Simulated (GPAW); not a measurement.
## GeSe (honeycomb monolayer): changed settings of a GW run in GPAW

Aim: change inputs of a GW run on GeSe (honeycomb monolayer) and see what moves.

Method: LDA and many-body steps on it, plane waves, in GPAW 26.7.0.

## (1) Set-up

The cell holds 2 atoms: 1 Ge and 1 Se. Cell: a = 3.545 Å, b = 3.545 Å, c = 11.400 Å, α = 90.0°, β = 90.0°, γ = 120.0°. Vacuum lies along c.

As a file:

```xyz
2
Lattice="3.5450 0.0000 0.0000 -1.7725 3.0701 0.0000 0.0000 0.0000 11.4000" Properties=species:S:1:pos:R:3
Ge    0.0000    2.0467    4.9764
Se    1.7725    1.0234    6.4235
```

The structure was relaxed with LDA. The runs that relaxed it are not among those shown.

## (2) Base

This step: GPAW 26.7.0; G0W0 on LDA, plane waves, PAW.

G0W0 replaces the xc potential by the self-energy, built once from these orbitals. Only a window of levels is corrected, while the sums run over the empty bands that the input names.

File run.py:

```python
import json
import numpy as np
from gpaw.mpi import world
from gpaw.response.g0w0 import G0W0

gw = G0W0('full.gpw',
    filename='gw',
    kpts=[0, 8],
    bands=(3, 7),
    ecut=40,
    nbands=71,
    truncation='2D',
    integrate_gamma='sphere',
    q0_correction=True,
    frequencies={'type': 'nonlinear', 'domega0': 0.15, 'omega2': 15.0},
    eta=0.1,
    nblocksmax=True)
gw.calculate()
res = {mode: {k: v for k, v in r.items() if k != 'sigma_eskwn'}
       for mode, r in gw.all_results.items()}

if world.rank == 0:
    with open('result.json', 'w') as f:
        json.dump(res, f, default=lambda x: x.tolist())
```

Launch:

```bash
$ mpirun -n 4 gpaw python run.py
```

Numbers of over 12 decimals in the logs are rounded to 6 here.

The log of the run:

```text
Using integrator: PointIntegrator
NonLinearFrequencyDescriptor(from 0.000 to 53.527 eV, 145 points)
Nonperiodic BCs:  [False False  True]
Using integrator: PointIntegrator
NonLinearFrequencyDescriptor(from 0.000 to 53.527 eV, 145 points)
Nonperiodic BCs:  [False False  True]
Applying analytical 2D correction to W:
    Evaluating Gamma point contribution to W on a 11x11x1 grid
  ___  _ _ _
 |   || | | |
 | | || | | |
 |__ ||_____|
 |___|

BZ k-points: Symmetries present (total): 6

  [... matrices ...]
144 k-points: 12 x 12 x 1 Monkhorst-Pack grid + [1/24,1/24,0.000000]
19 k-points in the irreducible part of the Brillouin zone
       k-points in crystal coordinates                weights
   0:    -0.00000000   -0.00000000    0.00000000          1/144
   1:     0.08333333   -0.00000000    0.00000000          6/144
   2:     0.16666667   -0.08333333    0.00000000          6/144
   3:     0.16666667   -0.00000000    0.00000000          6/144
   4:     0.25000000   -0.08333333    0.00000000         12/144
   5:     0.25000000   -0.00000000    0.00000000          6/144
   6:     0.33333333   -0.16666667    0.00000000          6/144
   7:     0.33333333   -0.08333333    0.00000000         12/144
   8:     0.33333333   -0.00000000    0.00000000          6/144
   9:     0.33333333    0.33333333    0.00000000          2/144
          ...
  18:     0.50000000    0.50000000    0.00000000          3/144

Distributing spins, k-points and bands (1 x 2 x 4) over 1 process
Number of blocks: 4

Quasi particle states:
k-points (IBZ indices): [0, 8]
Band range: (3, 7)
  [... matrices ...]
Computational parameters:
Plane wave cut-off: 40 eV
Number of bands: 71
Coulomb cutoff: 2D
Broadening: 0.1 eV

fxc modes: GW
Kernel: RPA
Using full-frequency real axis integration
Summing all q:

Calculating screened Coulomb potential
2D Coulomb truncation
NonLinearFrequencyDescriptor(from 0.000 to 53.527 eV, 145 points)
Removing empty qpoint cache files...

Calculating chi0 body with:
    Ground state adapter containing:
    Number of spins: 1
    Number of kpoints: 144
    Number of irreducible kpoints: 19
    Number of completely occupied states: 5
    Number of partially occupied states: 5
    Occupied states memory: 1.38427734375 M / cpu

    Linear response parametrization:
    q_c: [-2.0816681711721685e-17, -2.0816681711721685e-17, 0.0]
    Number of frequency points: 145
    Planewave cutoff: 40.0
    Number of bands: 71
    Number of planewaves: 65
    Broadening (eta): 0.1
    comm.size: 4
    kncomm.size: 1
    blockcomm.size: 4

    Memory estimate of potentially large arrays:
        chi0_wGG: 2.336979 M / cpu
Integrating chi0 body.

Symmetries of q_c:
    Direct symmetries (Uq -> q): 6
    Indirect symmetries (TUq -> q): 6
In total 12 allowed symmetries.

  [... matrices ...]
19 groups of equivalent kpoints. 86.805556% reduction.

Integral kind: spectral function
Integrating chi0 head and wings.

Symmetries of q_c:
    Direct symmetries (Uq -> q): 6
    Indirect symmetries (TUq -> q): 6
In total 12 allowed symmetries.

  [... matrices ...]
19 groups of equivalent kpoints. 86.805556% reduction.

Integral kind: spectral function wings

Calculating chi0 body with:
    Ground state adapter containing:
    Number of spins: 1
    Number of kpoints: 144
    Number of irreducible kpoints: 19
    Number of completely occupied states: 5
    Number of partially occupied states: 5
[... the further q-points ...]

Results:
f:      Occupation numbers
eps:     KS-eigenvalues [eV]
vxc:     KS vxc [eV]
exx:     Exact exchange [eV]
sigma:   Self-energies [eV]
dsigma:  Self-energy derivatives
Z:       Renormalization factors
qp:      QP-energies [eV]

k-point 0 (0): (-0.000, -0.000, 0.000)                GW
band       f     eps     vxc     exx   sigma  dsigma       Z      qp
                                                                   GW
   3   1.000  -1.942 -16.090 -17.641   1.561  -0.319   0.758  -1.934
   4   1.000  -1.942 -16.090 -17.641   1.561  -0.319   0.758  -1.934
   5   0.000   0.783 -13.335  -8.986  -2.614  -0.279   0.782   2.141
   6   0.000   2.891 -14.082  -8.881  -3.270  -0.380   0.724   4.290

k-point 1 (8): (0.333, -0.000, 0.000)                GW
band       f     eps     vxc     exx   sigma  dsigma       Z      qp
                                                                   GW
   3   1.000  -3.244 -15.106 -17.180   1.909  -0.353   0.739  -3.366
   4   1.000  -2.356 -13.987 -15.810   1.538  -0.357   0.737  -2.566
   5   0.000   0.175 -11.728  -7.836  -2.454  -0.298   0.770   1.282
   6   0.000   2.430 -11.683  -7.090  -3.099  -0.340   0.746   3.545
```

The job ended after 1.8 min (4 MPI ranks of Arm Neoverse V1, shared host; peak memory 1.4 GiB; 7.3 min of CPU time).

This step gave:

```
G0W0 gap on the points computed              : 3.217 eV
least direct G0W0 gap on the computed points : 3.848 eV
Z at the valence top                         : 0.7583
Z at the conduction bottom                   : 0.7705
starting gap on the mesh                     : 2.116 eV
k of the valence top                         : 0, 0, 0
k of the conduction bottom                   : 0.3333, 0, 0
```

The gap on the mesh goes from 2.12 eV to 3.22 eV, a correction of +1.10 eV.

## (3) No Coulomb truncation

Edit run.py of step 2 so:

```diff
@@ -11,5 +11,4 @@
     nbands=71,
-    truncation='2D',
     integrate_gamma='sphere',
-    q0_correction=True,
+    q0_correction=False,
     frequencies={'type': 'nonlinear', 'domega0': 0.15, 'omega2': 15.0},
```

Launch:

```bash
$ mpirun -n 4 gpaw python run.py
```

The log of the run:

```text
Using integrator: PointIntegrator
NonLinearFrequencyDescriptor(from 0.000 to 53.527 eV, 145 points)
Nonperiodic BCs:  [False False  True]
Using integrator: PointIntegrator
NonLinearFrequencyDescriptor(from 0.000 to 53.527 eV, 145 points)
Nonperiodic BCs:  [False False  True]
  ___  _ _ _
 |   || | | |
 | | || | | |
 |__ ||_____|
 |___|

BZ k-points: Symmetries present (total): 6

  [... matrices ...]
144 k-points: 12 x 12 x 1 Monkhorst-Pack grid + [1/24,1/24,0.000000]
19 k-points in the irreducible part of the Brillouin zone
       k-points in crystal coordinates                weights
   0:    -0.00000000   -0.00000000    0.00000000          1/144
   1:     0.08333333   -0.00000000    0.00000000          6/144
   2:     0.16666667   -0.08333333    0.00000000          6/144
[...]
9:     0.33333333    0.33333333    0.00000000          2/144
          ...
  18:     0.50000000    0.50000000    0.00000000          3/144

Distributing spins, k-points and bands (1 x 2 x 4) over 1 process
Number of blocks: 4

Quasi particle states:
k-points (IBZ indices): [0, 8]
Band range: (3, 7)
  [... matrices ...]
Computational parameters:
Plane wave cut-off: 40 eV
Number of bands: 71
Coulomb cutoff: None
Broadening: 0.1 eV

fxc modes: GW
Kernel: RPA
Using full-frequency real axis integration
Summing all q:

Calculating screened Coulomb potential
No Coulomb truncation
NonLinearFrequencyDescriptor(from 0.000 to 53.527 eV, 145 points)
Removing empty qpoint cache files...

Calculating chi0 body with:
    Ground state adapter containing:
    Number of spins: 1
    Number of kpoints: 144
    Number of irreducible kpoints: 19
    Number of completely occupied states: 5
    Number of partially occupied states: 5
    Occupied states memory: 1.38427734375 M / cpu

[...]
q_c: [-2.0816681711721685e-17, -2.0816681711721685e-17, 0.0]
    Number of frequency points: 145
    Planewave cutoff: 40.0
    Number of bands: 71
    Number of planewaves: 65
    Broadening (eta): 0.1
    comm.size: 4
    kncomm.size: 1
    blockcomm.size: 4

    Memory estimate of potentially large arrays:
        chi0_wGG: 2.336979 M / cpu
Integrating chi0 body.

Symmetries of q_c:
    Direct symmetries (Uq -> q): 6
    Indirect symmetries (TUq -> q): 6
In total 12 allowed symmetries.

  [... matrices ...]
19 groups of equivalent kpoints. 86.805556% reduction.

Integral kind: spectral function
Integrating chi0 head and wings.

Symmetries of q_c:
    Direct symmetries (Uq -> q): 6
    Indirect symmetries (TUq -> q): 6
In total 12 allowed symmetries.

  [... matrices ...]
19 groups of equivalent kpoints. 86.805556% reduction.

Integral kind: spectral function wings

Calculating chi0 body with:
    Ground state adapter containing:
    Number of spins: 1
    Number of kpoints: 144
    Number of irreducible kpoints: 19
    Number of completely occupied states: 5
    Number of partially occupied states: 5
[... the further q-points ...]

Results:
f:      Occupation numbers
eps:     KS-eigenvalues [eV]
vxc:     KS vxc [eV]
exx:     Exact exchange [eV]
sigma:   Self-energies [eV]
dsigma:  Self-energy derivatives
Z:       Renormalization factors
qp:      QP-energies [eV]

k-point 0 (0): (-0.000, -0.000, 0.000)                GW
band       f     eps     vxc     exx   sigma  dsigma       Z      qp
                                                                   GW
   3   1.000  -1.942 -16.090 -17.641   1.962  -0.342   0.745  -1.636
   4   1.000  -1.942 -16.090 -17.641   1.962  -0.342   0.745  -1.636
   5   0.000   0.783 -13.335  -8.986  -2.994  -0.302   0.768   1.825
[...]
k-point 1 (8): (0.333, -0.000, 0.000)                GW
band       f     eps     vxc     exx   sigma  dsigma       Z      qp
                                                                   GW
[...]
5   0.000   0.175 -11.728  -7.836  -2.874  -0.322   0.757   0.945
   6   0.000   2.430 -11.683  -7.090  -3.576  -0.366   0.732   3.174
```

Wall time 1.9 min (4 MPI ranks); peak memory 1.4 GiB.

This step gave:

```
G0W0 gap on the points computed              : 2.581 eV
least direct G0W0 gap on the computed points : 3.163 eV
Z at the valence top                         : 0.7454
Z at the conduction bottom                   : 0.7566
starting gap on the mesh                     : 2.116 eV
k of the valence top                         : 0, 0, 0
k of the conduction bottom                   : 0.3333, 0, 0
```

## (4) Fewer bands

Edit run.py of step 3 so:

```diff
@@ -10,5 +10,6 @@
     ecut=40,
-    nbands=71,
+    nbands=9,
+    truncation='2D',
     integrate_gamma='sphere',
-    q0_correction=False,
+    q0_correction=True,
     frequencies={'type': 'nonlinear', 'domega0': 0.15, 'omega2': 15.0},
```

Launch:

```bash
$ mpirun -n 4 gpaw python run.py
```

The log of the run:

```text
Using integrator: PointIntegrator
NonLinearFrequencyDescriptor(from 0.000 to 22.691 eV, 94 points)
Nonperiodic BCs:  [False False  True]
Using integrator: PointIntegrator
NonLinearFrequencyDescriptor(from 0.000 to 22.691 eV, 94 points)
Nonperiodic BCs:  [False False  True]
Applying analytical 2D correction to W:
    Evaluating Gamma point contribution to W on a 11x11x1 grid
  ___  _ _ _
 |   || | | |
 | | || | | |
 |__ ||_____|
 |___|

BZ k-points: Symmetries present (total): 6

  [... matrices ...]
144 k-points: 12 x 12 x 1 Monkhorst-Pack grid + [1/24,1/24,0.000000]
19 k-points in the irreducible part of the Brillouin zone
       k-points in crystal coordinates                weights
   0:    -0.00000000   -0.00000000    0.00000000          1/144
   1:     0.08333333   -0.00000000    0.00000000          6/144
   2:     0.16666667   -0.08333333    0.00000000          6/144
[...]
9:     0.33333333    0.33333333    0.00000000          2/144
          ...
  18:     0.50000000    0.50000000    0.00000000          3/144

Distributing spins, k-points and bands (1 x 2 x 4) over 1 process
Number of blocks: 4

Quasi particle states:
k-points (IBZ indices): [0, 8]
Band range: (3, 7)
  [... matrices ...]
Computational parameters:
Plane wave cut-off: 40 eV
Number of bands: 9
Coulomb cutoff: 2D
Broadening: 0.1 eV

fxc modes: GW
Kernel: RPA
Using full-frequency real axis integration
Summing all q:

Calculating screened Coulomb potential
2D Coulomb truncation
NonLinearFrequencyDescriptor(from 0.000 to 22.691 eV, 94 points)
Removing empty qpoint cache files...

Calculating chi0 body with:
    Ground state adapter containing:
    Number of spins: 1
    Number of kpoints: 144
    Number of irreducible kpoints: 19
    Number of completely occupied states: 5
[...]
q_c: [-2.0816681711721685e-17, -2.0816681711721685e-17, 0.0]
    Number of frequency points: 94
    Planewave cutoff: 40.0
    Number of bands: 9
    Number of planewaves: 65
    Broadening (eta): 0.1
    comm.size: 4
    kncomm.size: 1
    blockcomm.size: 4

    Memory estimate of potentially large arrays:
        chi0_wGG: 1.515007 M / cpu
Integrating chi0 body.

Symmetries of q_c:
    Direct symmetries (Uq -> q): 6
    Indirect symmetries (TUq -> q): 6
In total 12 allowed symmetries.

  [... matrices ...]
19 groups of equivalent kpoints. 86.805556% reduction.

Integral kind: spectral function
Integrating chi0 head and wings.

Symmetries of q_c:
    Direct symmetries (Uq -> q): 6
    Indirect symmetries (TUq -> q): 6
In total 12 allowed symmetries.

  [... matrices ...]
19 groups of equivalent kpoints. 86.805556% reduction.

Integral kind: spectral function wings

Calculating chi0 body with:
    Ground state adapter containing:
    Number of spins: 1
    Number of kpoints: 144
    Number of irreducible kpoints: 19
    Number of completely occupied states: 5
    Number of partially occupied states: 5
[... the further q-points ...]

Results:
f:      Occupation numbers
eps:     KS-eigenvalues [eV]
vxc:     KS vxc [eV]
exx:     Exact exchange [eV]
sigma:   Self-energies [eV]
dsigma:  Self-energy derivatives
Z:       Renormalization factors
qp:      QP-energies [eV]

k-point 0 (0): (-0.000, -0.000, 0.000)                GW
band       f     eps     vxc     exx   sigma  dsigma       Z      qp
                                                                   GW
   3   1.000  -1.942 -16.090 -17.641   2.336  -0.298   0.770  -1.337
   4   1.000  -1.942 -16.090 -17.641   2.336  -0.298   0.770  -1.337
   5   0.000   0.783 -13.335  -8.986  -1.283  -0.241   0.806   3.254
[...]
k-point 1 (8): (0.333, -0.000, 0.000)                GW
band       f     eps     vxc     exx   sigma  dsigma       Z      qp
                                                                   GW
[...]
5   0.000   0.175 -11.728  -7.836  -1.264  -0.265   0.791   2.252
   6   0.000   2.430 -11.683  -7.090  -1.616  -0.300   0.769   4.719
```

Run time: 36 s. Hardware: 4 MPI ranks; peak memory 1.4 GiB; 2.4 min of CPU time.

Numbers from this step:

| Item | Value |
| --- | --- |
| G0W0 gap on the points computed | 3.589 eV |
| least direct G0W0 gap on the computed points | 4.291 eV |
| Z at the valence top | 0.7702 |
| Z at the conduction bottom | 0.7905 |
| starting gap on the mesh | 2.116 eV |
| k of the valence top | 0, 0, 0 |
| k of the conduction bottom | 0.3333, 0, 0 |

## (5) Low response cutoff

Edit run.py of step 4 so:

```diff
@@ -9,4 +9,4 @@
     bands=(3, 7),
-    ecut=40,
-    nbands=9,
+    ecut=30,
+    nbands=71,
     truncation='2D',
```

Launch:

```bash
$ mpirun -n 4 gpaw python run.py
```

The log of the run:

```text
Using integrator: PointIntegrator
NonLinearFrequencyDescriptor(from 0.000 to 53.527 eV, 145 points)
Nonperiodic BCs:  [False False  True]
Using integrator: PointIntegrator
NonLinearFrequencyDescriptor(from 0.000 to 53.527 eV, 145 points)
Nonperiodic BCs:  [False False  True]
Applying analytical 2D correction to W:
    Evaluating Gamma point contribution to W on a 11x11x1 grid
  ___  _ _ _
 |   || | | |
 | | || | | |
 |__ ||_____|
 |___|

BZ k-points: Symmetries present (total): 6

  [... matrices ...]
144 k-points: 12 x 12 x 1 Monkhorst-Pack grid + [1/24,1/24,0.000000]
19 k-points in the irreducible part of the Brillouin zone
       k-points in crystal coordinates                weights
   0:    -0.00000000   -0.00000000    0.00000000          1/144
   1:     0.08333333   -0.00000000    0.00000000          6/144
   2:     0.16666667   -0.08333333    0.00000000          6/144
[...]
9:     0.33333333    0.33333333    0.00000000          2/144
          ...
  18:     0.50000000    0.50000000    0.00000000          3/144

Distributing spins, k-points and bands (1 x 2 x 4) over 1 process
Number of blocks: 4

Quasi particle states:
k-points (IBZ indices): [0, 8]
Band range: (3, 7)
  [... matrices ...]
Computational parameters:
Plane wave cut-off: 30 eV
Number of bands: 71
Coulomb cutoff: 2D
Broadening: 0.1 eV

fxc modes: GW
Kernel: RPA
Using full-frequency real axis integration
Summing all q:

Calculating screened Coulomb potential
2D Coulomb truncation
NonLinearFrequencyDescriptor(from 0.000 to 53.527 eV, 145 points)
Removing empty qpoint cache files...

Calculating chi0 body with:
    Ground state adapter containing:
    Number of spins: 1
    Number of kpoints: 144
    Number of irreducible kpoints: 19
    Number of completely occupied states: 5
[...]
q_c: [-2.0816681711721685e-17, -2.0816681711721685e-17, 0.0]
    Number of frequency points: 145
    Planewave cutoff: 30.0
    Number of bands: 71
    Number of planewaves: 53
    Broadening (eta): 0.1
    comm.size: 4
    kncomm.size: 1
    blockcomm.size: 4

    Memory estimate of potentially large arrays:
        chi0_wGG: 1.553745 M / cpu
Integrating chi0 body.

Symmetries of q_c:
    Direct symmetries (Uq -> q): 6
    Indirect symmetries (TUq -> q): 6
In total 12 allowed symmetries.

  [... matrices ...]
19 groups of equivalent kpoints. 86.805556% reduction.

Integral kind: spectral function
Integrating chi0 head and wings.

Symmetries of q_c:
    Direct symmetries (Uq -> q): 6
    Indirect symmetries (TUq -> q): 6
In total 12 allowed symmetries.

  [... matrices ...]
19 groups of equivalent kpoints. 86.805556% reduction.

Integral kind: spectral function wings

Calculating chi0 body with:
    Ground state adapter containing:
    Number of spins: 1
    Number of kpoints: 144
    Number of irreducible kpoints: 19
    Number of completely occupied states: 5
    Number of partially occupied states: 5
[... the further q-points ...]

Results:
f:      Occupation numbers
eps:     KS-eigenvalues [eV]
vxc:     KS vxc [eV]
exx:     Exact exchange [eV]
sigma:   Self-energies [eV]
dsigma:  Self-energy derivatives
Z:       Renormalization factors
qp:      QP-energies [eV]

k-point 0 (0): (-0.000, -0.000, 0.000)                GW
band       f     eps     vxc     exx   sigma  dsigma       Z      qp
                                                                   GW
   3   1.000  -1.942 -16.090 -17.641   1.625  -0.313   0.761  -1.886
   4   1.000  -1.942 -16.090 -17.641   1.625  -0.313   0.761  -1.886
   5   0.000   0.783 -13.335  -8.986  -2.594  -0.275   0.784   2.161
[...]
k-point 1 (8): (0.333, -0.000, 0.000)                GW
band       f     eps     vxc     exx   sigma  dsigma       Z      qp
                                                                   GW
[...]
5   0.000   0.175 -11.728  -7.836  -2.445  -0.295   0.772   1.292
   6   0.000   2.430 -11.683  -7.090  -3.079  -0.337   0.748   3.562
```

Elapsed: 1.8 min, on 4 MPI ranks; peak memory 1.4 GiB.

Numbers from this step:

- G0W0 gap on the points computed: 3.178 eV
- least direct G0W0 gap on the computed points: 3.812 eV
- Z at the valence top: 0.7614
- Z at the conduction bottom: 0.7724
- starting gap on the mesh: 2.116 eV
- k of the valence top: 0, 0, 0
- k of the conduction bottom: 0.3333, 0, 0

(Continued in part 2 of 2.)

[Paths, hosts, dates, memory and timing lines, banners, echoed tables and standing remarks are left out of the program output.]

[Logs are printed without paths, hosts, clocks, repeated set-up lines and the standing remarks that a program may print on its own settings, such as how far it seeks lower states.]

[Runs of the session that timed out or met a known fault of the program may be left out.]

[Hosts, paths, dates, database ids (printed as entryN), source tags and the programs' standing remarks are cut or masked in the printed files.]
